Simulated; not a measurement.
# Mo2C monolayer: modes against uniaxial strain along a, the zigzag direction, with the width clamped, part 2 of 3

Aim: how do the optical modes of Mo2C monolayer shift and split under this strain?

DFT PBEsol, scalar-relativistic, plane waves, PAW; PAW set soft_1.

So far: Set-up; Relaxation.

## (2) Relaxation (continued)

Valence density in the ac plane at fractional y = 0.333, with atoms of Mo within 0.2 Å of it. It is the smooth field of the valence electrons, not physical close to the nuclei.

Ten steps, logarithmic in the rise over the least value, from '0' (0.0 e/Å³) to '9' (6.2 e/Å³), each cell a mean:
```
000000000000000
000000000000000
000000000000000
000000000000000
000000000000000
000000000000000
000000000000000
000000000000000
000000000000000
000000000000000
000000000000000
000000000000000
000000000000000
222222221111122
556655433333334
455554445555544
543345689999986
222222234555432
000000000000000
000000000000000
000000000000000
000000000000000
000000000000000
000000000000000
```
Columns run along a (3.0 Å), rows up along c (28.6 Å). Atoms in or near the plane, at fractional coordinates: Mo at (0.67, 0.31).

## (3) Tight relaxation

Phonons need small forces and stress, so the relaxation is finished with tight tolerances on 18×18×1 k points.

input.yaml reads:

```yaml
crystal:
  lattice:
    - [2.9555178423, 0.0, 0.0]
    - [-1.4777589212, 2.5595535328, 0.0]
    - [0.0, 0.0, 28.6]
  atoms:
    - { symbol: C, position: [0.0, 0.0, 0.3496503497] }
    - { symbol: Mo, position: [0.3333333333, 0.6666666667, 0.3905873646] }
    - { symbol: Mo, position: [0.6666666667, 0.3333333333, 0.3087133347] }
  periodic: [true, true, false]
kpoints:
  mp_grid: { grid: [18, 18, 1] }
hamiltonian:
  xc: pbesol
  pseudopotentials: { kind: paw, paw: { folder: soft_1 }, xc_functional: pbe }
scf:
  occupations: { method: methfessel_paxton, width: 0.2 }
output:
  forces: true
  stress: true
  eigenvalues: true
relax:
  adjacent_minimum: "off"
  f_tol: 0.001
  max_steps: 60
  cell: { stress_2d_tol: 0.002 }
```

Command:

```sh
$ dft run input.yaml --threads 4 --pin off --max-ram 16384MiB --backend cpu --events-out ev --progress --plain --runs-dir out
```

Numbers of over 12 decimals in the logs are rounded to 6 here.

Output:

```text
[...]
Crystal: 3 atoms, lattice volume = 216.353 Å³
Basis set: ecut = 420 eV, 4151 PW (Γ), exchange–correlation on 40×40×384 points (8 copies of the dense FFT grid, shifted against one another)
Bands: 20, of which v1, the nominal top of the filled ones, is band 16 counted from 1 (15 counted from 0)
Symmetry: 12 space group operations
[...]
k-points: 37 of 324
[...]
--- Relaxed structure (5 steps of the walk, 4 accepted, 1 SCFs on fresh bases) ---
[...]
cell:  # Å, volume = 216.9953 Å³
    - [2.959899, 2.8910328613412083e-11, 0]
    - [-1.479949, 2.563348, 0]
    - [0, 0, 28.6]
  atoms:
    - { symbol: C, position: [0, 0, 0.349650] }
    - { symbol: Mo, position: [0.333333, 0.666667, 0.390416] }
    - { symbol: Mo, position: [0.666667, 0.333333, 0.308884] }
[key lines of the parts left out:]
SCF converged after 7 iterations
Free energy (F): -10039.128035 eV
Fermi energy:    -4.991429 eV
P = ½ c Tr σ = 0.0015 N/m
```

It took 15 s on 4 threads of Arm Neoverse V2, shared host; peak memory 0.57 GiB; 57 s of CPU time.

Step by step:

| step | energy less that of the first step (eV) | largest force component (eV/Å) | volume (Å³) |
| --- | --- | --- | --- |
| 1 | 0.0000 | 0.0156 | 216.35 |
| 2 | 0.0000 | 0.0114 | 216.54 |
| 3 | 0.0000 | 0.0028 | 217.00 |
| 4 | 0.0000 | 0.0032 | 217.01 |
| 5 | 0.0000 | 0.0005 | 217.00 |
| 6* | -0.0001 | 0.0005 | 217.00 |

Relaxation steps marked * repeat the geometry before them on a plane-wave basis chosen anew for their cell, so energy and pressure can jump there. Relaxation step 4 was tried and not accepted.

Forces are held to the 12 operations that the run works with; a distortion that breaks them can't arise in this run.

| cell as run | before | after | change |
| --- | --- | --- | --- |
| a (Å) | 2.956 | 2.960 | +0.1 % |
| b (Å) | 2.956 | 2.960 | +0.1 % |

The relaxed structure:

```cif
data_structure
_symmetry_space_group_name_H-M 'P 1'
_symmetry_Int_Tables_number 1
_cell_length_a 2.9599
_cell_length_b 2.9599
_cell_length_c 28.6000
_cell_angle_alpha 90.000
_cell_angle_beta 90.000
_cell_angle_gamma 120.000
_cell_volume 217.00
loop_
_atom_site_label
_atom_site_type_symbol
_atom_site_fract_x
_atom_site_fract_y
_atom_site_fract_z
_atom_site_occupancy
C1 C 0.00000 0.00000 0.34965 1
Mo2 Mo 0.33333 0.66667 0.39042 1
Mo3 Mo 0.66667 0.33333 0.30888 1
```

This step gave:

- area per atom: 2.529 Å²

The largest force component left is 0.53 meV/Å, within the tolerances set.

## (4) Zone-centre response at rest

Phonons follow from the second derivative of the energy, found here by linear response.

The modes at rest are the reference of the series.

input.yaml, the sections that differ from step 3:

```yaml
crystal:
  lattice:
    - [2.959898927, 0.0, 0.0]
    - [-1.4799494635, 2.5633476634, 0.0]
    - [0.0, 0.0, 28.6]
  atoms:
    - { symbol: C, position: [0.0, 0.0, 0.3496503497] }
    - { symbol: Mo, position: [0.3333333333, 0.6666666667, 0.3904164078] }
    - { symbol: Mo, position: [0.6666666667, 0.3333333333, 0.3088842915] }
  periodic: [true, true, false]
output:
  eigenvalues: true
phonons:
  method: dfpt
# kpoints, hamiltonian, scf: as in step 3
# relax: removed
```

Output:

```text
Warning: crystal.symmetry: narrowed to the stabiliser of the run's FFT grids — unitary ops 12 → 6. A phonons.method: dfpt run fills in the rows of the dynamical matrix that it does not solve by its symmetry operations, which is exact only for operations that map its FFT grids onto themselves: filled in by any other, the frequencies could depend on the order in which like atoms are typed, or, by more than the grids' own error, on where the crystal sits among the grids' points. Excluded: 6 operations. The run can therefore solve more perturbations, solve them on more k-points, or both, and cost more. [rest of the remark cut]
[...]
Crystal: 3 atoms, lattice volume = 216.995 Å³
Basis set: ecut = 420 eV, 4163 PW (Γ), exchange–correlation on 40×40×384 points (8 copies of the dense FFT grid, shifted against one another)
Bands: 20, of which v1, the nominal top of the filled ones, is band 16 counted from 1 (15 counted from 0)
Symmetry: 12 space group operations
k-points: 91 of 324 (irreducible under 2 space group operations, time reversal used)
[...]
SCF iter   1: F=—  HF=-10044.225291 eV  |F-HF|=—  |Δ(HF+E_count)|=         —  Δρ=7.20e-2  dr2=2.20e1  ethr=3.10e-3  ⟨swp⟩=11.9  Hψ=33381  notcnv=0
automatic band count: the SCF goes on with 24 bands, as 20 were too few: they end inside the smearing window of the response
[...]
SCF iter   2: F=—  HF=-10040.235196 eV  |F-HF|=—  |Δ(HF+E_count)|=    3.99e0  S|Δr|=    0.00e0  Δρ=3.72e-2  dr2=5.45e0  ethr=3.10e-3  ⟨swp⟩=5.5  Hψ=7586  notcnv=0  defer=235
[...]
SCF iter  12: F=-10039.128035 eV  HF=-10039.128035 eV  |F-HF|=1.00e-10  |Δ(HF+E_count)|=  5.98e-10  S|Δr|=    0.00e0  Δρ=5.06e-8  dr2=4.96e-12  ethr=1.00e-12  ⟨swp⟩=25.8  Hψ=22217  notcnv=0
SCF 1 converged in 12 iterations: F = -10039.128035 eV  dr2 = 4.96e-12
[...]
DFPT response loops at Γ: preconditioner auto → none (partly filled bands, converged f_vac=0.755); β = 0.50; Broyden in place of MSR1
SCF converged after 12 iterations
[...]
Free energy (F): -10039.128035 eV
[...]
Internal energy: -10039.131505 eV  (E = F + TS)
E sigma→0 (E₀):  -10039.128902 eV
Entropy (-TS):   0.003469 eV (1.156 meV/atom)
Fermi energy:    -4.991430 eV
Step filling:    the computed levels leave a gap of 0.0000 eV = 0.0 smearing widths at the electron count; against every level under it full and every level over it empty, smearing changes F+E_penalty+E_count by +1.862 meV and its σ→0 estimate by +0.995 meV
[...]
--- Band table (eV; the first three rows and the last of 91) ---
  k-point 0: bands = [... 12 lower, -7.1661, -6.3893, -6.3893, -5.7051, -5.6412, -4.7848, -4.7848, -3.6857, ... 4 higher]
  k-point 1: bands = [... 12 lower, -7.1479, -6.5604, -6.3183, -5.7579, -5.5887, -4.8283, -4.8046, -3.6144, ... 4 higher]
  k-point 2: bands = [... 12 lower, -7.1634, -6.8554, -6.1143, -6.0345, -5.4768, -4.8820, -4.7041, -3.4627, ... 4 higher]
  k-point 90: bands = [... 12 lower, -7.7226, -6.9675, -6.2771, -5.2363, -4.1543, -3.2544, -2.4440, -2.2919, ... 4 higher]
  ° read free of the cell's end (the report's vacuum.weakly_bound_levels)
--- Phonons (Γ-DFPT): 6 representative perturbations + reference, on 91 of 324 k-points (Σ response iterations 33) ---
  ASR residual: 9.579e-5 → 0.000e0 eV/Å²; symmetrization residual: 9.044e-6 eV/Å²
  The last average, over the group as it would stand without the narrowing to the FFT grids, took up to 8.990e-7 eV/Å² of the zone centre's force constants
  ASR residual per site (eV/Å²): 9.58e-5 4.82e-5 4.82e-5
  Γ frequencies (cm⁻¹): 0.00 0.00 0.00 164.98 164.98 223.00 648.05 648.05 669.66
  non-analytic LO–TO correction: not included (Born effective charges unavailable; polar crystals: no LO–TO splitting at Γ)
```

Elapsed: 75 s, on 4 threads; peak memory 1.5 GiB; 4.8 min of CPU time.

The column dr2 measures how far the density is from self-consistency, as an energy; F and HF (Harris–Foulkes) agree once it is small.

This step gave:

| Quantity | Value |
| --- | --- |
| sum-rule residual before enforcement | 9.58e-5 eV/Å² |
| point group | -3m |
| highest optical mode at the zone centre (no LO-TO term) | 669.7 cm⁻¹ |
| lowest optical zone-centre mode | 165.0 cm⁻¹ |

Patterns of degenerate modes are one choice out of their space. The modes at Γ (shares of kinetic energy by element, %):

| mode | frequency (cm⁻¹) | symmetry | C % | Mo % |
| --- | --- | --- | --- | --- |
| 1 | 0.0 | acoustic | 6 | 94 |
| 2 | 0.0 | acoustic | 6 | 94 |
| 3 | 0.0 | acoustic | 6 | 94 |
| 4 | 165.0 | Eg | 0 | 100 |
| 5 | 165.0 | Eg | 0 | 100 |
| 6 | 223.0 | A1g | 0 | 100 |
| 7 | 648.0 | Eu | 94 | 6 |
| 8 | 648.0 | Eu | 94 | 6 |
| 9 | 669.7 | A2u | 94 | 6 |

Displacements in mode 5 (165.0 cm⁻¹), the largest set to 1:
```
C1   0.00  0.00  0.00
Mo2 -0.37 -1.00  0.00
Mo3  0.37  1.00  0.00
```

Displacements in mode 9 (669.7 cm⁻¹), the largest set to 1:
```
C1   0.00  0.00  1.00
Mo2  0.00  0.00 -0.06
Mo3  0.00  0.00 -0.06
```

Before it was imposed, the acoustic sum rule was missed by 9.6e-5 eV/Å². Small misses are needed for a sound result but don't prove that mesh and cutoff are converged. The lowest optical mode is real, 165 cm⁻¹.

## (5) A member of the series: uniaxial strain of +5 % along a, the zigzag direction, with the width clamped

The cell takes a uniaxial strain of +5 % along a, the zigzag direction, with the width clamped. The cell is held, and the atoms relax in it.

input.yaml, the sections that differ from step 4:

```yaml
crystal:
  lattice:
    - [3.1078938735, 0.0, 0.0]
    - [-1.5539469367, 2.5633476634, 0.0]
    - [0.0, 0.0, 28.6]
  atoms:
    - { symbol: C, position: [0.0, 0.0, 0.3496503497] }
    - { symbol: Mo, position: [0.3327292222, 0.6654584444, 0.3888681453] }
    - { symbol: Mo, position: [0.6672707778, 0.3345415556, 0.3104325541] }
  periodic: [true, true, false]
output:
  forces: true
  stress: true
  eigenvalues: true
relax:
  adjacent_minimum: "off"
  f_tol: 0.001
  max_steps: 60
# kpoints, hamiltonian, scf: as in step 4
# phonons: removed
```

Output:

```text
[...]
--- Relaxed structure (6 steps of the walk, 6 accepted, 0 SCFs on fresh bases) ---
  F+E_penalty+E_count = -10039.05241758 eV   max|allowed force component| = 9.768e-6 eV/Å
  cell:  # Å, volume = 227.8451 Å³
    - [3.1078938735, -3.031091145986026e-11, 0.0]
    - [-1.553946936725, 2.563348, 0.0]
    - [0.0, 0.0, 28.6]
  atoms:
    - { symbol: C, position: [0, 0, 0.349650] }
    - { symbol: Mo, position: [0.332491, 0.664983, 0.388531] }
    - { symbol: Mo, position: [0.667509, 0.335017, 0.310770] }
[key lines of the parts left out:]
SCF converged after 2 iterations
Free energy (F): -10039.052418 eV
Fermi energy:    -4.818411 eV
P = ½ c Tr σ = -2.8603 N/m
```

Wall time 28 s (4 threads); peak memory 0.73 GiB; 1.8 min of CPU time.

The steps of the relaxation:

| step | energy less that of the first step (eV) | largest force component (eV/Å) |
| --- | --- | --- |
| 1 | 0.0000 | 0.2096 |
| 2 | -0.0020 | 0.0185 |
| 3 | -0.0021 | 0.0081 |
| 4 | -0.0021 | 0.0052 |
| 5 | -0.0021 | 0.0000 |
| 6 | -0.0021 | 0.0000 |

The run keeps the 4 symmetry operations that it works with, so distortions that break them were not tested.

Final coordinates:

```xyz
3
Lattice="3.1079 0.0000 0.0000 -1.5539 2.5633 0.0000 0.0000 0.0000 28.6000" Properties=species:S:1:pos:R:3
C     0.0000    0.0000   10.0000
Mo    0.0000    1.7046   11.1120
Mo    1.5539    0.8588    8.8880
```

This step gave:

| Quantity | Value |
| --- | --- |
| area per atom | 2.656 Å² |

The largest force component left is 0.0098 meV/Å.

## (6) Modes of this member: uniaxial strain of +5 % along a, the zigzag direction, with the width clamped

The zone-centre modes follow for uniaxial strain of +5 % along a, the zigzag direction, with the width clamped.

input.yaml, the sections that differ from step 5:

```yaml
crystal:
  lattice:
    - [3.1078938735, 0.0, 0.0]
    - [-1.5539469367, 2.5633476634, 0.0]
    - [0.0, 0.0, 28.6]
  atoms:
    - { symbol: C, position: [0.0, 0.0, 0.3496503497] }
    - { symbol: Mo, position: [0.3324914579, 0.6649829157, 0.388530708] }
    - { symbol: Mo, position: [0.6675085421, 0.3350170843, 0.3107699914] }
  periodic: [true, true, false]
output:
  eigenvalues: true
phonons:
  method: dfpt
# kpoints, hamiltonian, scf: as in step 5
# relax: removed
```

Output:

```text
[...]
Crystal: 3 atoms, lattice volume = 227.845 Å³
Basis set: ecut = 420 eV, 4355 PW (Γ), exchange–correlation on 48×48×384 points (8 copies of the dense FFT grid, shifted against one another)
Bands: 20, of which v1, the nominal top of the filled ones, is band 16 counted from 1 (15 counted from 0)
Symmetry: 4 space group operations
k-points: 91 of 324 (irreducible under 2 space group operations, time reversal used)
[...]
SCF iter   1: F=—  HF=-10044.293189 eV  |F-HF|=—  |Δ(HF+E_count)|=         —  Δρ=7.01e-2  dr2=2.25e1  ethr=3.10e-3  ⟨swp⟩=11.7  Hψ=32969  notcnv=0
[...]
SCF iter  13: F=-10039.052418 eV  HF=-10039.052418 eV  |F-HF|=2.55e-11  |Δ(HF+E_count)|=  5.31e-10  S|Δr|=    0.00e0  Δρ=1.67e-8  dr2=4.53e-13  ethr=1.00e-12  ⟨swp⟩=24.7  Hψ=20869  notcnv=0
SCF 1 converged in 13 iterations: F = -10039.052418 eV  dr2 = 4.53e-13
[...]
SCF converged after 13 iterations
[...]
Free energy (F): -10039.052418 eV
[...]
Internal energy: -10039.049393 eV  (E = F + TS)
E sigma→0 (E₀):  -10039.051661 eV
Entropy (-TS):   -0.003024 eV (-1.008 meV/atom)
Fermi energy:    -4.818419 eV
[...]
--- Band table (eV; the first three rows and the last of 91) ---
  k-point 0: bands = [... 12 lower, -6.7903, -6.4287, -6.1644, -5.6250, -5.5873, -4.8836, -4.6399, -3.5832, ... 4 higher]
  k-point 1: bands = [... 12 lower, -6.7242, -6.4307, -6.3804, -5.5825, -5.5101, -4.9199, -4.7332, -3.5158, ... 4 higher]
  k-point 2: bands = [... 12 lower, -6.7905, -6.5336, -6.4189, -5.8144, -5.3297, -4.9611, -4.6998, -3.3687, ... 4 higher]
  k-point 90: bands = [... 12 lower, -7.6388, -6.8776, -6.2118, -5.0280, -4.2114, -3.3004, -2.8837, -2.5470, ... 4 higher]
  ° read free of the cell's end (the report's vacuum.weakly_bound_levels)
[...]
ASR residual: 2.612e-5 → 0.000e0 eV/Å²; symmetrization residual: 3.174e-6 eV/Å²
[...]
ASR residual per site (eV/Å²): 1.37e-5 2.38e-5 2.61e-5
  Γ frequencies (cm⁻¹): 0.00 0.00 0.00 149.52 189.55 251.20 591.91 607.88 703.83
[...]
```

The job ended after 2 min (4 threads; peak memory 1.6 GiB; 7.7 min of CPU time).

Numbers from this step:

| Item | Value |
| --- | --- |
| sum-rule residual before enforcement | 2.61e-5 eV/Å² |
| point group | 2/m |
| highest optical mode at the zone centre (no LO-TO term) | 703.8 cm⁻¹ |
| lowest optical zone-centre mode | 149.5 cm⁻¹ |

Patterns of degenerate modes are one choice out of their space. The modes at Γ (shares of kinetic energy by element, %):

| mode | frequency (cm⁻¹) | symmetry | C % | Mo % |
| --- | --- | --- | --- | --- |
| 1 | 0.0 | acoustic | 6 | 94 |
| 2 | 0.0 | acoustic | 6 | 94 |
| 3 | 0.0 | acoustic | 6 | 94 |
| 4 | 149.5 | Bg | 0 | 100 |
| 5 | 189.6 | Ag | 0 | 100 |
| 6 | 251.2 | Ag | 0 | 100 |
| 7 | 591.9 | Au | 94 | 6 |
| 8 | 607.9 | Bu | 94 | 6 |
| 9 | 703.8 | Bu | 94 | 6 |

The lowest optical mode is real, 150 cm⁻¹, and the highest lies at 703.8 cm⁻¹.

Between step 4 and this run (strain 5 %) the value for the highest optical mode at the zone centre (no LO-TO term) moves from 670 cm⁻¹ to 704 cm⁻¹ (+5 %).

## (7) A member of the series: uniaxial strain of -3 % along a, the zigzag direction, with the width clamped

The cell takes a uniaxial strain of -3 % along a, the zigzag direction, with the width clamped. The cell is held, and the atoms relax in it.

input.yaml, the sections that differ from step 6:

```yaml
crystal:
  lattice:
    - [2.8711019592, 0.0, 0.0]
    - [-1.4355509796, 2.5633476634, 0.0]
    - [0.0, 0.0, 28.6]
  atoms:
    - { symbol: C, position: [0.0, 0.0, 0.3496503497] }
    - { symbol: Mo, position: [0.3319268727, 0.6638537455, 0.391422212] }
    - { symbol: Mo, position: [0.6680731273, 0.3361462545, 0.3078784874] }
  periodic: [true, true, false]
output:
  forces: true
  stress: true
  eigenvalues: true
relax:
  adjacent_minimum: "off"
  f_tol: 0.001
  max_steps: 60
# kpoints, hamiltonian, scf: as in step 6
# phonons: removed
```

Output:

```text
[...]
Crystal: 3 atoms, lattice volume = 210.485 Å³
Basis set: ecut = 420 eV, 4075 PW (Γ), exchange–correlation on 40×40×384 points (8 copies of the dense FFT grid, shifted against one another)
Bands: 20, of which v1, the nominal top of the filled ones, is band 16 counted from 1 (15 counted from 0)
Symmetry: 4 space group operations
[...]
--- Relaxed structure (6 steps of the walk, 6 accepted, 0 SCFs on fresh bases) ---
  F+E_penalty+E_count = -10039.10214792 eV   max|allowed force component| = 7.415e-5 eV/Å
  cell:  # Å, volume = 210.4855 Å³
    - [2.8711019592, 0.0, 0.0]
    - [-1.4355509796, 2.5633476634, 0.0]
    - [0.0, 0.0, 28.6]
  atoms:
    - { symbol: C, position: [0, 0.0, 0.349650] }
    - { symbol: Mo, position: [0.330216, 0.660432, 0.392100] }
    - { symbol: Mo, position: [0.669784, 0.339568, 0.307200] }
[key lines of the parts left out:]
SCF converged after 3 iterations
Free energy (F): -10039.102148 eV
Fermi energy:    -5.082618 eV
P = ½ c Tr σ = 0.4030 N/m
```

Elapsed: 29 s, on 4 threads; peak memory 0.68 GiB.

(Part 2 of 3 ends here.)

[Logs are printed without paths, hosts, clocks, repeated set-up lines and the standing remarks that a program may print on its own settings, such as how far it seeks lower states.]

[Hosts, paths, dates, database ids (printed as entryN), source tags and the programs' standing remarks are cut or masked in the printed files.]
